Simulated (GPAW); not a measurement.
**A Na chain with a Ti atom on top of one atom: relaxation, then transmission at several levels**

How well does a Na chain with a Ti atom on top of one atom conduct once its atoms have relaxed, and how much do cheaper levels lose?

Program: GPAW 26.7.0. Level of theory: GPAW LCAO, PAW setups; relaxation of the junction within the symmetry of its start, lead ends held, in the first sound run; inputs show where later runs differ. Results are calculated unless marked as measured.

### 1. Starting point

The cell holds 16 atoms: 15 Na and 1 Ti. Its edges and angles: a = 9.000 Å, b = 9.000 Å, c = 49.500 Å, α = 90.0°, β = 90.0°, γ = 90.0°. Regions: left lead, 7 atoms (7 Na); channel, 2 atoms (1 Na and 1 Ti); right lead, 7 atoms (7 Na). Vacuum lies along a and b. The structure is stacked along c, and the current runs across the ab planes.

### 2. Relaxation

Transmission follows bond lengths closely, so the atoms between the held lead ends are relaxed first, within whatever symmetry the start has.

Input file run.py:

```python
import json
from ase import Atoms
from ase.constraints import FixAtoms
from ase.optimize import BFGS
from gpaw import GPAW, FermiDirac

device = Atoms(
    ['Na', 'Na', 'Na', 'Na', 'Na', 'Na', 'Na', 'Na', 'Ti', 'Na', 'Na', 'Na', 'Na', 'Na', 'Na', 'Na'],
    positions=[
        [4.50000, 4.50000, 1.65000],
        [4.50000, 4.50000, 4.95000],
        [4.50000, 4.50000, 8.25000],
        [4.50000, 4.50000, 11.55000],
        [4.50000, 4.50000, 14.85000],
        [4.50000, 4.50000, 18.15000],
        [4.50000, 4.50000, 21.45000],
        [4.50000, 4.50000, 24.75000],
        [7.14510, 4.50000, 24.75000],
        [4.50000, 4.50000, 28.05000],
        [4.50000, 4.50000, 31.35000],
        [4.50000, 4.50000, 34.65000],
        [4.50000, 4.50000, 37.95000],
        [4.50000, 4.50000, 41.25000],
        [4.50000, 4.50000, 44.55000],
        [4.50000, 4.50000, 47.85000]],
    cell=[[9.0, 0.0, 0.0], [0.0, 9.0, 0.0], [0.0, 0.0, 49.5]],
    pbc=True)

device.set_constraint(FixAtoms([0, 1, 2, 3, 4, 5, 10, 11, 12, 13, 14, 15]))
device.calc = GPAW(mode='lcao', basis='dzp', xc='PBE', h=0.18,
                   kpts={'size': (1, 1, 2), 'gamma': True},
                   symmetry={'tolerance': 1e-3, 'extra_ids': [1, 1, 1, 1, 1, 1, 0, 0, 0, 0, 1, 1, 1, 1, 1, 1]},
                   occupations=FermiDirac(0.1), maxiter=250,
                   mixer=dict(beta=0.1, nmaxold=8, weight=100.0),
                   convergence=dict(density=0.0001), txt='relax.txt')
path = []
opt = BFGS(device, maxstep=0.15)
opt.attach(lambda: path.append((device.get_potential_energy(), device.positions.tolist(), device.get_forces().tolist())))
relaxed = bool(opt.run(fmax=0.05, steps=50))
json.dump(dict(relaxed=relaxed, path=path, positions=device.positions.tolist(), moments=device.get_magnetic_moments().tolist(),
               forces=device.get_forces(apply_constraint=False).tolist()), open('result.json', 'w'))
```

Run with:

```sh
$ OMP_NUM_THREADS=1 OPENBLAS_NUM_THREADS=1 python run.py
```

What it wrote:

```text
Step          Energy          fmax
BFGS:    0      -11.258059        1.146342
BFGS:    1      -11.285714        1.062499
BFGS:    2      -11.445765        0.464037
BFGS:    3      -11.483671        0.226572
BFGS:    4      -11.493400        0.224513
BFGS:    5      -11.498143        0.278593
BFGS:    6      -11.504448        0.338395
BFGS:    7      -11.517477        0.404830
BFGS:    8      -11.548414        0.473988
BFGS:    9      -11.583208        0.500239
BFGS:   10      -11.621063        0.524130
BFGS:   11      -11.661673        0.512428
BFGS:   12      -11.706498        0.493740
BFGS:   13      -11.758114        0.441361
BFGS:   14      -11.813348        0.358591
BFGS:   15      -11.869517        0.305391
BFGS:   16      -11.930186        0.241933
BFGS:   17      -11.968807        0.100429
BFGS:   18      -11.976974        0.064401
BFGS:   19      -11.979957        0.023329
```

Wall time 1.6 h (1 thread of Arm Neoverse N1, shared host); peak memory 2.4 GiB.

Relaxation path:

```tsv
step	energy less that of the first step (eV)	largest force (eV/Å)
1	0.0000	1.1463
2	-0.0267	1.0625
3	-0.1877	0.4640
4	-0.2273	0.2266
5	-0.2379	0.2245
6	-0.2431	0.2786
7	-0.2497	0.3384
8	-0.2643	0.4048
9	-0.2976	0.4740
10	-0.3346	0.5002
11	-0.3751	0.5241
12	-0.4188	0.5124
13	-0.4683	0.4937
14	-0.5272	0.4414
15	-0.5909	0.3586
16	-0.6552	0.3054
17	-0.7185	0.2419
18	-0.7540	0.1004
19	-0.7589	0.0644
20	-0.7597	0.0233
```

The atoms that moved most (Å):

```tsv
atom	dx	dy	dz	length
Na8	-1.134	0.000	0.000	1.134
Na7	0.929	0.000	0.138	0.939
Na10	0.929	0.000	-0.138	0.939
Ti9	-0.576	0.000	0.000	0.576
```

The relaxed structure:

```cif
data_structure
_symmetry_space_group_name_H-M 'P 1'
_symmetry_Int_Tables_number 1
_cell_length_a 9.0000
_cell_length_b 9.0000
_cell_length_c 49.5000
_cell_angle_alpha 90.000
_cell_angle_beta 90.000
_cell_angle_gamma 90.000
_cell_volume 4009.50
loop_
_atom_site_label
_atom_site_type_symbol
_atom_site_fract_x
_atom_site_fract_y
_atom_site_fract_z
_atom_site_occupancy
Na1 Na 0.50000 0.50000 0.03333 1
Na2 Na 0.50000 0.50000 0.10000 1
Na3 Na 0.50000 0.50000 0.16667 1
Na4 Na 0.50000 0.50000 0.23333 1
Na5 Na 0.50000 0.50000 0.30000 1
Na6 Na 0.50000 0.50000 0.36667 1
Na7 Na 0.60322 0.50000 0.43613 1
Na8 Na 0.37404 0.50000 0.50000 1
Ti9 Ti 0.72987 0.50000 0.50000 1
Na10 Na 0.60322 0.50000 0.56387 1
Na11 Na 0.50000 0.50000 0.63333 1
Na12 Na 0.50000 0.50000 0.70000 1
Na13 Na 0.50000 0.50000 0.76667 1
Na14 Na 0.50000 0.50000 0.83333 1
Na15 Na 0.50000 0.50000 0.90000 1
Na16 Na 0.50000 0.50000 0.96667 1
```

The relaxation lowered the energy of the cell by 0.760 eV (energies extrapolated to zero smearing; the optimiser's log prints free energies). The largest force left on a free atom is 0.023 eV/Å.

### 3. GPAW, dzp

The script solves lead and junction separately, takes H and S in the orbital basis, and joins semi-infinite leads through their self-energies; the dzp basis is the working standard.

This step: GPAW LCAO, PAW setups; Landauer transmission from Green's functions with principal layers (ASE), zero bias (GPAW 26.7.0).

Input file run.py:

```python
import json
import numpy as np
from ase import Atoms
from ase.transport.calculators import TransportCalculator
from gpaw import GPAW, FermiDirac
from gpaw.lcao.tools import get_lcao_hamiltonian
from scipy.linalg import eigh

# The junction with lead layers at both ends, along the third cell vector
device = Atoms(
    ['Na', 'Na', 'Na', 'Na', 'Na', 'Na', 'Na', 'Na', 'Ti', 'Na', 'Na', 'Na', 'Na', 'Na', 'Na', 'Na'],
    positions=[
        [4.50000, 4.50000, 1.65000],
        [4.50000, 4.50000, 4.95000],
        [4.50000, 4.50000, 8.25000],
        [4.50000, 4.50000, 11.55000],
        [4.50000, 4.50000, 14.85000],
        [4.50000, 4.50000, 18.15000],
        [5.42901, 4.50000, 21.58835],
        [3.36635, 4.50000, 24.75000],
        [6.56884, 4.50000, 24.75000],
        [5.42901, 4.50000, 27.91165],
        [4.50000, 4.50000, 31.35000],
        [4.50000, 4.50000, 34.65000],
        [4.50000, 4.50000, 37.95000],
        [4.50000, 4.50000, 41.25000],
        [4.50000, 4.50000, 44.55000],
        [4.50000, 4.50000, 47.85000]],
    cell=[[9.0, 0.0, 0.0], [0.0, 9.0, 0.0], [0.0, 0.0, 49.5]],
    pbc=True)

# One principal layer of the lead: the first 4 atoms of the device
lead = Atoms(
    ['Na', 'Na', 'Na', 'Na'],
    positions=[
        [4.50000, 4.50000, 1.65000],
        [4.50000, 4.50000, 4.95000],
        [4.50000, 4.50000, 8.25000],
        [4.50000, 4.50000, 11.55000]],
    cell=[[9.0, 0.0, 0.0], [0.0, 9.0, 0.0], [0.0, 0.0, 13.2]],
    pbc=True)

settings = dict(mode='lcao', basis='dzp', xc='PBE', h=0.2,
                occupations=FermiDirac(0.1), maxiter=250,
                mixer=dict(beta=0.1, nmaxold=8, weight=100.0),
                convergence=dict(density=0.0001))
energies = np.arange(-2, 2 + 1e-9, 0.025)
eta = 0.0001
n1, n2 = 1, 1
# k and -k transmit alike, so half of the mesh across the current serves
mesh = [(i, j) for i in range(n1) for j in range(n2) if (i, j) <= (-i % n1, -j % n2)]
weights = np.array([1 if (i, j) == (-i % n1, -j % n2) else 2 for i, j in mesh]) / (n1 * n2)


def ground_state(atoms, size, txt):
    atoms.calc = GPAW(kpts={'size': size, 'gamma': True}, symmetry={'tolerance': 1e-3}, txt=txt, **settings)
    atoms.get_potential_energy()
    return atoms.calc.get_fermi_level()


def blocks(atoms, fermi, points, nz, cells):
    """H - E_F S and S between cell 0 and the cells above it, at each point across the current."""
    kz = np.arange(nz) / nz
    calc = atoms.calc.fixed_density(kpts=[(*k, z) for k in points for z in kz], symmetry='off', txt=None)
    H, S = get_lcao_hamiltonian(calc)
    H = (H - fermi * S).reshape(len(H), len(points), nz, *S.shape[1:])
    S = S.reshape(H.shape[1:])
    phases = [np.exp(-2j * np.pi * kz * R) / nz for R in cells]
    return [(np.einsum('skzij,z->ksij', H, p), np.einsum('kzij,z->kij', S, p)) for p in phases]


def pair(a, b):
    return np.block([[a, b], [b.T.conj(), a]])


def count_channels(h, s, cells, nk=240):
    """Half the number of times that the lead's bands cross each energy, unfolded to its shortest repeat."""
    b = len(h) // cells
    bands = []
    for k in (np.arange(nk + 1) + 0.5) / nk:
        hk, sk = h[:b, :b].copy(), s[:b, :b].copy()
        for R in range(1, cells):
            phase, block = np.exp(2j * np.pi * k * R), slice(R * b, (R + 1) * b)
            hk += h[:b, block] * phase + (h[:b, block] * phase).T.conj()
            sk += s[:b, block] * phase + (s[:b, block] * phase).T.conj()
        w, u = eigh(sk)
        x = u[:, w > 1e-5] / w[w > 1e-5]**0.5  # drop near-dependent combinations
        bands.append(np.r_[eigh(x.T.conj() @ hk @ x, eigvals_only=True), [1e9] * (w <= 1e-5).sum()])
    below = np.array(bands)[:, :, None] < energies
    return (below[1:] != below[:-1]).sum((0, 1)) / 2


fermi_lead = ground_state(lead, (1, 1, 9), 'lead.txt')
fermi_device = ground_state(device, (1, 1, 2), 'device.txt')
T, channels, eigen, tail, misfit, shifts = [], [], [], 0.0, 0.0, []
for first in range(0, len(mesh), 434):
    points = [(i / n1, j / n2) for i, j in mesh[first:first + 434]]
    (H0k, S0k), (H1k, S1k), (H2k, _) = blocks(lead, fermi_lead, points, 5, range(3))
    [(Hk, Sk)] = blocks(device, fermi_device, points, 2, [0])
    tail = max(tail, abs(H2k).max())
    for H0, S0, H1, S1, H, S in zip(H0k, S0k, H1k, S1k, Hk, Sk):
        n = len(S0)
        # Shift the lead onto the potential of the device's first layer
        shift = ((H[:, 0, 0] - H0[:, 0, 0]) / S0[0, 0]).real.mean()
        shifts.append(shift)
        misfit = max(misfit, abs(H[:, :n, :n] - H0 - shift * S0).max())
        Tk, Ck, Ek = [], [], []
        for s in range(len(H)):
            t = s % len(H0)  # a lead without moments serves both spins
            h1, s1 = pair(H0[t] + shift * S0, H1[t] + shift * S1), pair(S0, S1)
            leads = dict(h1=h1, s1=s1, energies=energies, eta=eta, eta1=eta, eta2=eta)
            calc = TransportCalculator(h=H[s], s=S, eigenchannels=3, **leads)
            Tk.append(calc.get_transmission())
            Ek.append(np.sort(calc.eigenchannels_ne, axis=0)[::-1])
            Ck.append(count_channels(h1, s1, 8))
        T.append(Tk)
        channels.append(Ck)
        eigen.append(Ek)
T, channels = np.array(T), np.array(channels)
mean, open_channels = np.einsum('kse,k->se', T, weights), np.einsum('kse,k->se', channels, weights)

print(f'basis functions: device {len(S)}, principal layer {n}')
print(f'Fermi level: lead {fermi_lead:.4f} eV, device {fermi_device:.4f} eV; lead shifted by {np.mean(shifts):.4f} eV')
print(f'largest coupling past the next layer {tail:.2e} eV, largest misfit of the first layer {misfit:.3f} eV')
print('  E-E_F (eV)   ' + 'T (one spin)  channels')
for e, t, c in zip(energies, mean.T, open_channels.T):
    print(f'{e:10.3f}  ', *[f'{x:11.4e}' for x in t], *[f'{x:9.4f}' for x in c])

kT = 8.617333e-5 * 300
fine = np.linspace(energies[0], energies[-1], 4001)
both = np.exp(np.interp(fine, energies, np.log(np.maximum(mean.sum(0) * 2 / len(mean), 1e-30))))
fermi = lambda mu: 1 / (1 + np.exp(np.clip((fine - mu) / kT, -200, 200)))
slope = fermi(0) * (1 - fermi(0)) / kT
G = np.trapezoid(both * slope, fine) / 2
seebeck = -np.trapezoid(both * slope * fine, fine) / (2 * G * 300) * 1e6
print(f'conductance at 300 K: {G:.5g} G0 a cell; thermopower {seebeck:.4g} uV/K')
bias = [0.1, 0.2, 0.5, 1.0, 1.5, 2.0]
current = [38.74 * np.trapezoid(both * (fermi(V / 2) - fermi(-V / 2)), fine) for V in bias]
for V, I in zip(bias, current):
    print(f'current from the zero-bias T(E) at {V} V: {I:.5g} uA')
zero = abs(energies).argmin()
json.dump(dict(energies=energies.tolist(), T=mean.tolist(), channels=open_channels.tolist(), G=G, seebeck=seebeck,
               bias=bias, current=current, tail=tail, misfit=misfit, shift=np.mean(shifts), n_device=len(S), n_lead=n,
               fermi=[fermi_lead, fermi_device], energy=device.get_potential_energy(),
               moments=device.get_magnetic_moments().tolist(), mesh=mesh, weights=weights.tolist(),
               T_k=T[:, :, zero].tolist(), eigen=np.array(eigen[0]).tolist()), open('result.json', 'w'))
```

What it wrote:

```text
basis functions: device 284, principal layer 68
Fermi level: lead -2.4844 eV, device -2.3616 eV; lead shifted by -0.0002 eV
largest coupling past the next layer 4.16e-12 eV, largest misfit of the first layer 0.006 eV
  E-E_F (eV)   T (one spin)  channels
    -2.000    1.2380e-09    0.0000
    -1.975    1.2601e-10    0.0000
    -1.950    9.0785e-11    0.0000
    -1.925    7.9184e-11    0.0000
    -1.900    7.3351e-11    0.0000
    -1.875    6.9784e-11    0.0000
    -1.850    6.7335e-11    0.0000
    -1.825    6.5519e-11    0.0000
    -1.800    6.4094e-11    0.0000
    -1.775    6.2928e-11    0.0000
    -1.750    6.1941e-11    0.0000
    -1.725    6.1083e-11    0.0000
    -1.700    6.0321e-11    0.0000
    -1.675    5.9630e-11    0.0000
    -1.650    5.8995e-11    0.0000
    -1.625    5.8403e-11    0.0000
[...]
1.825    1.5505e+00    3.0000
     1.850    1.5483e+00    3.0000
     1.875    1.5413e+00    3.0000
     1.900    1.5322e+00    3.0000
     1.925    1.5218e+00    3.0000
     1.950    1.5099e+00    3.0000
     1.975    1.4967e+00    3.0000
     2.000    1.4820e+00    3.0000
conductance at 300 K: 0.7227 G0 a cell; thermopower 54.86 uV/K
current from the zero-bias T(E) at 0.1 V: 5.3748 uA
current from the zero-bias T(E) at 0.2 V: 10.36 uA
current from the zero-bias T(E) at 0.5 V: 26.176 uA
current from the zero-bias T(E) at 1.0 V: 49.475 uA
current from the zero-bias T(E) at 1.5 V: 71.514 uA
current from the zero-bias T(E) at 2.0 V: 89.018 uA
```

Wall time 4.8 min (1 thread); peak memory 1.8 GiB.

Numbers from this step:

* conductance: 0.7227 G₀
* largest coupling past the next principal layer: 4.16e-12 eV
* largest misfit of the first principal layer: 0.006013 eV
* shift that aligns the lead: -2.36e-4 eV
* basis functions of the junction: 284
* basis functions of a principal layer: 68
* transmission at the Fermi level (one spin): 0.9785
* open channels of the lead at the Fermi level (one spin): 1

One spin. The transmission, zone mean by energy, zero at the Fermi level:

energy (eV), transmission, zone mean and a bar:
```
   -2.000       0.00 
   -1.900       0.00 
   -1.800       0.00 
   -1.700       0.00 
   -1.600       0.00 
   -1.500       0.00 
   -1.400       0.00 
   -1.300       0.00 
   -1.200       0.00 
   -1.100       0.00 
   -1.000       0.00 
   -0.900       0.00 
   -0.800       0.45 #########
   -0.700       0.67 #############
   -0.600       0.86 #################
   -0.500       0.95 ##################
   -0.400       0.99 ###################
   -0.300       1.00 ###################
   -0.200       1.00 ###################
   -0.100       0.87 #################
   -0.025       1.00 ###################
    0.000       0.98 ###################
    0.100       0.48 #########
    0.150       0.56 ###########
    0.200       0.47 #########
    0.300       0.00 
    0.400       0.41 ########
    0.500       0.06 #
    0.600       0.27 #####
    0.700       0.58 ###########
    0.800       0.71 ##############
    0.900       0.76 ###############
    1.000       0.79 ###############
    1.100       0.82 ################
    1.150       0.96 ###################
    1.200       0.74 ##############
    1.300       0.76 ###############
    1.400       0.74 ##############
    1.500       0.70 ##############
    1.600       0.64 ############
    1.700       0.52 ##########
    1.800       1.54 ##############################
    1.825       1.55 ##############################
    1.900       1.53 ##############################
    2.000       1.48 #############################
```

Crossings of the lead's bands, unfolded to its shortest repeat. The open channels, zone mean by energy, zero at the Fermi level:

```tsv
energy (eV)	open channels, zone mean
-1.000	0
-0.800	1
-0.600	1
-0.400	1
-0.200	1
0.000	1
0.200	1
0.400	1
0.600	1
0.800	1
1.000	1
1.200	1
1.400	1
1.600	1
1.800	3
2.000	3
```

Not self-consistent under bias; the bias window is split evenly. Table of current through one cell, from the zero-bias transmission by bias:

```tsv
bias (V)	current through one cell, from the zero-bias transmission (μA)
0.100	5.37
0.200	10.4
0.500	26.2
1.000	49.5
1.500	71.5
2.000	89.0
```

Transmission of the three most open eigenchannels against energy, zero at the Fermi level:

```tsv
energy (eV)	channel 1	channel 2	channel 3
-1.000	3.0e-11	0	0
-0.800	0.450	2.4e-9	0
-0.600	0.857	2.1e-11	0
-0.400	0.991	3.1e-11	0
-0.200	0.996	3.0e-11	0
0.000	0.978	2.2e-11	1.3e-12
0.200	0.467	3.7e-11	2.2e-12
0.400	0.410	2.3e-11	0
0.600	0.272	2.2e-11	0
0.800	0.706	1.7e-11	0
1.000	0.793	1.2e-11	0
1.200	0.737	2.9e-11	0
1.400	0.741	1.1e-11	0
1.600	0.637	7.6e-12	0
1.800	0.989	0.511	0.0381
2.000	0.982	0.301	0.199
```

One computed point stands apart from its neighbours (T = 7.2e-4 at 0.05 eV, between 0.722 and 0.297), which enters the thermal average. Couplings past the next layer reach 4.2e-12 eV, small enough to drop; the matrix elements of the cell's first layer differ from the bulk lead's by up to 0.0060 eV. That layer keeps its own values in the calculation, and only beyond it is the lead taken as perfect. The Fermi levels of lead and junction count from different zeros of potential, one for each periodic cell; with both set to zero, the small remaining shift is what aligns them. By hand: G = 0.7227 × 77.48 μS = 56.0 μS, a resistance of 17.9 kΩ; at 0.1 V a linear junction would pass 5.60 μA, and the integral over the bias window gives 5.37 μA.

(Part 1 of 3 ends here.)

[Logs are printed without paths, hosts, clocks, repeated set-up lines and the standing remarks that a program may print on its own settings, such as how far it seeks lower states.]

[Hosts, paths, dates, database ids (printed as entryN), source tags and the programs' standing remarks are cut or masked in the printed files.]
